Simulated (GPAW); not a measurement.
# OH/Cu(110): dipole along the normal against field, fitted and tested on a withheld row

System: OH/Cu(110), 5 Cu, 1 O and 1 H in the cell. Cell as run: a = 3.610, b = 2.553, c = 23.599 Å, angles 90.0, 90.0, 90.0°, 7 atoms. From the study “Screening of a field by OH/Cu(110)”.

Method: GPAW, PAW setups; slab in vacuum, relaxation; induced dipole against applied field (GPAW 26.7.0). Settings shared by all rows: cutoff 500 eV. The in-plane lattice was kept as typed, which isn't the functional's own and leaves some strain; spin-orbit coupling and temperature are left out.

Computed values, one withheld:

```csv
field (V/Å),dipole along the normal (e·Å)
-0.2,-0.0292
-0.1,0.0173
-0.05,0.0407
0,0.0638
0.05,0.0871
0.1,0.1103
0.2,?
0.3,0.2033
```

Q: Fit the rows given and predict the dipole along the normal at field = 0.2 V/Å.

**Law.** In a weak field the induced dipole is proportional to the field, so the points should lie on a straight line whose intercept is the permanent dipole. In symbols, p = c0 + c1 F, with dipole along the normal in e·Å.

**Fit.** Least squares on 7 rows: the means are 0.0142857 for F and 0.0704714 for the value; the sums about the means are Sxx = 0.153571 and Sxy = 0.0714029. So c1 = Sxy/Sxx = 0.464949 and c0 = 0.0704714 − c1 × 0.0142857 = 0.063829.

```
field (V/Å)  computed       fit  computed − fit
       -0.2   -0.0292  -0.02916        -0.00004
       -0.1    0.0173   0.01733        -0.00003
      -0.05    0.0407   0.04058         0.00012
          0    0.0638   0.06383        -0.00003
       0.05    0.0871   0.08708         0.00002
        0.1    0.1103   0.11032        -0.00002
        0.3    0.2033   0.20331        -0.00001
```

The slope, 0.465 e Å²/V, is the response of the cell; times 14.40 eV Å it is a polarisability volume α of 6.7 Å³. Over the cell's area of 9.215 Å², 4πα/A = 9.13 Å, which in a slab model is d (1 − 1/ε).

**Prediction.** At field = 0.2 V/Å the law predicts 0.15682 e·Å. The computed value is 0.1568 e·Å, within one unit of its last digit of the prediction. The row lies between fitted rows, so this is an interpolation. The miss is of the size of the rounding of the printed values.

Measured cost of this study's runs, whether or not they are used above (GPAW, whole script, PBE, Cu5HO, 7 atoms, k-mesh 9×12, cutoff 500 eV): 8 runs, 5.2 to 19 min each, on 1 thread of Arm Neoverse V2, shared host.

[Logs are printed without paths, hosts, clocks, repeated set-up lines and the standing remarks that a program may print on its own settings, such as how far it seeks lower states.]

[Hosts, paths, dates, database ids (printed as entryN), source tags and the programs' standing remarks are cut or masked in the printed files.]
